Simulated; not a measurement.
# Dielectric response of Li2Se (111) films, part 3 of 5

Aim: the electronic and static ε of antifluorite Li2Se (111) from films of several thicknesses in a field.

Plane-wave DFT, PBE, built-in PAW (set soft_1); PAW set soft_1 (the session's first sound run).

So far. Step 7 (Relaxing in the field, 6 atoms, field -0.05 V/Å): The dipole is -0.0306 e·Å, and the gap on the mesh 3.224 eV. Step 8 (Response with the atoms relaxed, 6 atoms, units 2): The induced dipole is that of a conductor 7.10 Å thick.

## Step 9: Relaxing the slab, 9 atoms, units 3

This step: plane-wave DFT, PBE, built-in PAW (set soft_1); PAW set soft_1.

System of this step: Li2Se (111), 3 units. The cell holds 9 atoms: 6 Li and 3 Se. Its edges and angles: a = 4.243 Å, b = 4.243 Å, c = 26.660 Å, α = 90.0°, β = 90.0°, γ = 120.0°. It derives from Li2Se (antifluorite Li2Se). Vacuum lies along c.

The next thickness, treated alike, so that differences show the interior and the faces cancel.

File input.yaml:

```yaml
crystal:
  lattice:
    - [4.24264069, 0.0, 0.0]
    - [-2.12132034, 3.67423461, 0.0]
    - [0.0, 0.0, 26.6602540378]
  atoms:
    - { symbol: Li, position: [0.66666667, 0.33333333, 0.3375811794] }
    - { symbol: Se, position: [0.33333333, 0.66666667, 0.3700649435] }
    - { symbol: Li, position: [0.0, 0.0, 0.4025487076] }
    - { symbol: Li, position: [0.33333333, 0.66666667, 0.4675162359] }
    - { symbol: Se, position: [0.0, 0.0, 0.5] }
    - { symbol: Li, position: [0.66666667, 0.33333333, 0.5324837641] }
    - { symbol: Li, position: [0.0, 0.0, 0.5974512924] }
    - { symbol: Se, position: [0.66666667, 0.33333333, 0.6299350565] }
    - { symbol: Li, position: [0.33333333, 0.66666667, 0.6624188206] }
kpoints:
  mp_grid: { grid: [6, 6, 1] }
hamiltonian:
  xc: pbe
  pseudopotentials: { kind: paw, paw: { folder: soft_1 } }
scf:
  occupations: { method: fixed }
  convergence: { dr2_threshold: 1.0e-09 }
efield:
  axis: 3
  dipole_correction: true
  ramp_position: 0.97
  ramp_width: 0.06
relax:
  f_tol: 0.003
  max_steps: 100
output:
  eigenvalues: true
  write_potential: true
  write_density: true
  volumetric_format: npy
  elf: true
```

The run is started by

```
> dft run input.yaml --threads 4 --pin off --max-ram 8192MiB --backend cpu --events-out ev --progress --plain --runs-dir out
```

Numbers of over 12 decimals in the logs are rounded to 6 here.

Output:

```text
[...]
Crystal: 9 atoms, lattice volume = 415.592 Å³
Basis set: ecut = 420 eV, 8087 PW (Γ), exchange–correlation on 60×60×360 points (8 copies of the dense FFT grid, shifted against one another)
Bands: 42, of which v1, the nominal top of the filled ones, is band 33 counted from 1 (32 counted from 0)
Symmetry: 6 space group operations
[...]
- { symbol: Li, position: [0.333333, 0.666667, 0.466892] }
    - { symbol: Se, position: [0, 0, 0.500000] }
    - { symbol: Li, position: [0.666667, 0.333333, 0.533108] }
    - { symbol: Li, position: [-3.0925252929893525e-19, -3.092525292989369e-19, 0.596786] }
    - { symbol: Se, position: [0.666667, 0.333333, 0.631353] }
    - { symbol: Li, position: [0.333333, 0.666667, 0.655349] }
[key lines of the parts left out:]
SCF converged after 8 iterations
Free energy (F): -17646.272444 eV
Fermi energy:    -1.587304 eV
Dipole field:    D = 0.000000 V/Å  (p = 0.000000 e·Å, saw-weighted, corrected)
Work function:   Φ+ = 4.6356 eV   Φ− = 4.6356 eV
```

Wall time 38 s (4 threads of Arm Neoverse N1, shared host); peak memory 0.75 GiB.

Step by step:

```
step  energy less that of the first step (eV)  largest force component (eV/Å)
   1                                   0.0000                          0.3979
   2                                  -0.0703                          0.1426
   3                                  -0.0786                          0.0210
   4                                  -0.0790                          0.0067
   5                                  -0.0790                          0.0006
```

Forces are held to the 6 operations that the run works with; a distortion that breaks them can't arise in this run.

The atoms that moved most (Å):

```
atom     dx     dy      dz  length
 Li1  0.000  0.000   0.188   0.188
 Li9  0.000  0.000  -0.188   0.188
 Se8  0.000  0.000   0.038   0.038
 Se2  0.000  0.000  -0.038   0.038
 Li7  0.000  0.000  -0.018   0.018
 Li3  0.000  0.000   0.018   0.018
 Li4  0.000  0.000  -0.017   0.017
 Li6  0.000  0.000   0.017   0.017
```

The relaxation took 5 steps and lowered the energy by 0.079 eV; the largest force on the free atoms ends at 6.3e-4 eV/Å.

The gap is 3.22 eV, with the valence edge 4.64 eV and the conduction edge 1.42 eV under the upper vacuum level.

## Step 10: Single point, 9 atoms, units 3, field 0.05 V/Å

File input.yaml:

```yaml
crystal:
  lattice:
    - [4.2426406861, -2.9e-09, 0.0]
    - [-2.1213203406, 3.6742346148, 0.0]
    - [0.0, 0.0, 26.6602540378]
  atoms:
    - { symbol: Li, position: [0.6666666667, 0.3333333333, 0.3446505309] }
    - { symbol: Se, position: [0.3333333333, 0.6666666667, 0.3686467005] }
    - { symbol: Li, position: [0.0, 0.0, 0.4032136225] }
    - { symbol: Li, position: [0.3333333333, 0.6666666667, 0.4668915707] }
    - { symbol: Se, position: [0.0, 0.0, 0.5000000001] }
    - { symbol: Li, position: [0.6666666667, 0.3333333333, 0.5331084287] }
    - { symbol: Li, position: [0.0, 0.0, 0.5967863772] }
    - { symbol: Se, position: [0.6666666667, 0.3333333333, 0.6313532999] }
    - { symbol: Li, position: [0.3333333333, 0.6666666667, 0.6553494694] }
kpoints:
  mp_grid: { grid: [6, 6, 1] }
hamiltonian:
  xc: pbe
  pseudopotentials: { kind: paw, paw: { folder: soft_1 } }
scf:
  occupations: { method: fixed }
  convergence: { dr2_threshold: 1.0e-10 }
efield:
  axis: 3
  dipole_correction: true
  ramp_position: 0.97
  ramp_width: 0.06
  amplitude: 0.05
output:
  write_potential: true
  write_density: true
  volumetric_format: npy
```

Output:

```text
[...]
Crystal: 9 atoms, lattice volume = 415.592 Å³
Basis set: ecut = 420 eV, 8087 PW (Γ)
Bands: 42, of which v1, the nominal top of the filled ones, is band 33 counted from 1 (32 counted from 0)
Symmetry: 6 space group operations
k-points: 7 of 36 (time reversal used)
[...]
k-point 0: bands = [... 29 lower, -1.7862, -1.7862, -1.5841, -1.5841, 1.6137, 2.0355, 2.7386, 3.1263, ... 5 higher]
  k-point 1: bands = [... 29 lower, -2.2270, -2.0156, -1.9059, -1.7416, 2.0695, 2.3132, 3.0788, 3.3516, ... 5 higher]
  k-point 2: bands = [... 29 lower, -2.4594, -2.4002, -2.0515, -1.9910, 2.2372, 2.7417, 3.0167, 3.3638, ... 5 higher]
  k-point 6: bands = [... 29 lower, -3.1295, -2.6547, -2.3168, -2.2472, 3.0485, 3.1128, 3.8199, 4.5234, ... 5 higher]
[key lines of the parts left out:]
SCF converged after 12 iterations
Free energy (F): -17646.273377 eV
Fermi energy:    -1.584094 eV
Dipole field:    D = 0.016116 V/Å  (p = 0.037013 e·Å, saw-weighted, corrected)
```

The job ended after 7.7 s (4 threads; peak memory 0.69 GiB; 29 s of CPU time).

The dipole is 0.0370 e·Å, and the gap on the mesh 3.198 eV.

## Step 11: Single point, 9 atoms, units 3, field -0.05 V/Å

input.yaml, as its differences from that of step 10:

```diff
@@ -28,3 +28,3 @@
   ramp_width: 0.06
-  amplitude: 0.05
+  amplitude: -0.05
 output:
```

Output:

```text
[...]
Crystal: 9 atoms, lattice volume = 415.592 Å³
Basis set: ecut = 420 eV, 8087 PW (Γ)
Bands: 42, of which v1, the nominal top of the filled ones, is band 33 counted from 1 (32 counted from 0)
Symmetry: 6 space group operations
k-points: 7 of 36 (time reversal used)
[...]
k-point 0: bands = [... 29 lower, -1.7862, -1.7862, -1.5841, -1.5841, 1.6137, 2.0355, 2.7386, 3.1263, ... 5 higher]
  k-point 1: bands = [... 29 lower, -2.2270, -2.0156, -1.9059, -1.7416, 2.0695, 2.3132, 3.0788, 3.3516, ... 5 higher]
  k-point 2: bands = [... 29 lower, -2.4594, -2.4002, -2.0515, -1.9910, 2.2372, 2.7417, 3.0167, 3.3638, ... 5 higher]
  k-point 6: bands = [... 29 lower, -3.1295, -2.6547, -2.3168, -2.2472, 3.0485, 3.1128, 3.8199, 4.5234, ... 5 higher]
[key lines of the parts left out:]
SCF converged after 12 iterations
Free energy (F): -17646.273377 eV
Fermi energy:    -1.584094 eV
Dipole field:    D = -0.016116 V/Å  (p = -0.037013 e·Å, saw-weighted, corrected)
```

Run time: 8.3 s. Hardware: 4 threads; peak memory 0.69 GiB.

The dipole is -0.0370 e·Å, and the gap on the mesh 3.198 eV.

## Step 12: Response with the atoms held, 9 atoms, units 3

This step: plane-wave DFT, PBE, built-in PAW (set soft_1); response to a field along the normal, atoms held; PAW set soft_1.

Local field over the applied field, running mean. From the potentials at -0.05 and 0.05 V/Å; running mean over 3.464 Å, taken twice. The local field over applied field by z:

z (Å), local field over applied field and a bar from the least value:
```
        5      0.980 ##############################
        6      0.916 ###########################
        7      0.778 ######################
        8      0.581 ##############
        9      0.390 #######
       10      0.268 ##
       11      0.221 
       12      0.220 
       13      0.223 
       14      0.222 
       15      0.218 
       16      0.229 
       17      0.300 ###
       18      0.450 #########
       19      0.651 #################
       20      0.833 ########################
       21      0.945 ############################
       22      0.988 ##############################
```

The induced dipole is that of a conductor 8.59 Å thick.

## Step 13: Relaxing in the field, 9 atoms, units 3, field 0.05 V/Å

This step: plane-wave DFT, PBE, built-in PAW (set soft_1); PAW set soft_1.

The same pair of relaxations in the field for this thickness.

input.yaml, as its differences from that of step 11:

```diff
@@ -28,3 +28,6 @@
   ramp_width: 0.06
-  amplitude: -0.05
+  amplitude: 0.05
+relax:
+  f_tol: 0.0006
+  max_steps: 70
 output:
```

Output:

```text
[...]
Crystal: 9 atoms, lattice volume = 415.592 Å³
Basis set: ecut = 420 eV, 8087 PW (Γ), exchange–correlation on 60×60×360 points (8 copies of the dense FFT grid, shifted against one another)
Bands: 42, of which v1, the nominal top of the filled ones, is band 33 counted from 1 (32 counted from 0)
Symmetry: 6 space group operations
k-points: 7 of 36 (time reversal used)
[...]
- { symbol: Se, position: [0.333333, 0.666667, 0.368514] }
    - { symbol: Li, position: [0, 0, 0.403235] }
    - { symbol: Li, position: [0.333333, 0.666667, 0.466897] }
    - { symbol: Se, position: [0, 0, 0.499883] }
    - { symbol: Li, position: [0.666667, 0.333333, 0.533123] }
    - { symbol: Li, position: [0, 0, 0.596793] }
    - { symbol: Se, position: [0.666667, 0.333333, 0.631209] }
    - { symbol: Li, position: [0.333333, 0.666667, 0.655509] }
[key lines of the parts left out:]
SCF converged after 6 iterations
Free energy (F): -17646.273538 eV
Fermi energy:    -1.586652 eV
Dipole field:    D = 0.019053 V/Å  (p = 0.043758 e·Å, saw-weighted, corrected)
```

Wall time 15 s (4 threads); peak memory 0.7 GiB.

The steps of the relaxation:

```
step  energy less that of the first step (eV)  largest force component (eV/Å)
   1                                   0.0000                          0.0221
   2                                  -0.0001                          0.0097
   3                                  -0.0002                          0.0003
```

The run keeps the 6 symmetry operations that it works with, so distortions that break them were not tested.

Final coordinates:

```xyz
9
Lattice="4.2426 0.0000 0.0000 -2.1213 3.6742 0.0000 0.0000 0.0000 26.6603" Properties=species:S:1:pos:R:3
Li    2.1213    1.2247    9.1935
Se    0.0000    2.4495    9.8247
Li    0.0000    0.0000   10.7503
Li    0.0000    2.4495   12.4476
Se    0.0000    0.0000   13.3270
Li    2.1213    1.2247   14.2132
Li    0.0000    0.0000   15.9106
Se    2.1213    1.2247   16.8282
Li    0.0000    2.4495   17.4760
```

The relaxation took 3 steps and lowered the energy by 1.7e-4 eV; the largest force on the free atoms ends at 2.7e-4 eV/Å.

The dipole is 0.0438 e·Å, and the gap on the mesh 3.209 eV.

## Step 14: Field on, atoms free, 9 atoms, units 3, field -0.05 V/Å

The opposite sign, again from the field-free geometry; the difference of the two cancels what relaxes without a field.

input.yaml, as its differences from that of step 13:

```diff
@@ -28,3 +28,3 @@
   ramp_width: 0.06
-  amplitude: 0.05
+  amplitude: -0.05
 relax:
```

Output:

```text
[...]
Crystal: 9 atoms, lattice volume = 415.592 Å³
Basis set: ecut = 420 eV, 8087 PW (Γ), exchange–correlation on 60×60×360 points (8 copies of the dense FFT grid, shifted against one another)
Bands: 42, of which v1, the nominal top of the filled ones, is band 33 counted from 1 (32 counted from 0)
Symmetry: 6 space group operations
k-points: 7 of 36 (time reversal used)
[...]
- { symbol: Se, position: [0.333333, 0.666667, 0.368791] }
    - { symbol: Li, position: [0, 0, 0.403207] }
    - { symbol: Li, position: [0.333333, 0.666667, 0.466877] }
    - { symbol: Se, position: [0, 0, 0.500117] }
    - { symbol: Li, position: [0.666667, 0.333333, 0.533103] }
    - { symbol: Li, position: [0, 0, 0.596765] }
    - { symbol: Se, position: [0.666667, 0.333333, 0.631486] }
    - { symbol: Li, position: [0.333333, 0.666667, 0.655161] }
[key lines of the parts left out:]
SCF converged after 6 iterations
Free energy (F): -17646.273538 eV
Fermi energy:    -1.586652 eV
Dipole field:    D = -0.019052 V/Å  (p = -0.043758 e·Å, saw-weighted, corrected)
```

Wall time 15 s (4 threads); peak memory 0.69 GiB.

Step by step:

```
step  energy less that of the first step (eV)  largest force component (eV/Å)
   1                                   0.0000                          0.0221
   2                                  -0.0001                          0.0097
   3                                  -0.0002                          0.0003
```

Forces are held to the 6 operations that the run works with; a distortion that breaks them can't arise in this run.

The relaxation took 3 steps and lowered the energy by 1.7e-4 eV; the largest force on the free atoms ends at 2.7e-4 eV/Å.

The dipole is -0.0438 e·Å, and the gap on the mesh 3.209 eV.

## Step 15: Response with the atoms relaxed, 9 atoms, units 3

This step: plane-wave DFT, PBE, built-in PAW (set soft_1); response to a field along the normal, atoms relaxed; PAW set soft_1.

Local field over the applied field, running mean. From the potentials at -0.05 and 0.05 V/Å; running mean over 3.464 Å, taken twice. The local field over applied field by z:

```
z (Å)  local field over applied field
    5                           0.981
    6                           0.883
    7                           0.692
    8                           0.466
    9                           0.224
   10                           0.150
   11                           0.104
   12                           0.126
   13                           0.142
   14                           0.146
   15                           0.114
   16                           0.116
   17                           0.161
   18                           0.297
   19                           0.553
   20                           0.759
   21                           0.934
   22                           0.989
```

The induced dipole is that of a conductor 10.16 Å thick.

[end of part 3 of 5]

[Logs are printed without paths, hosts, clocks, repeated set-up lines and the standing remarks that a program may print on its own settings, such as how far it seeks lower states.]

[Hosts, paths, dates, database ids (printed as entryN), source tags and the programs' standing remarks are cut or masked in the printed files.]

[Maps of the electrostatic potential energy from the program leave out the sawtooth potential of an applied field or a dipole correction, so their vacuum need not be flat; planar profiles and work functions include it.]
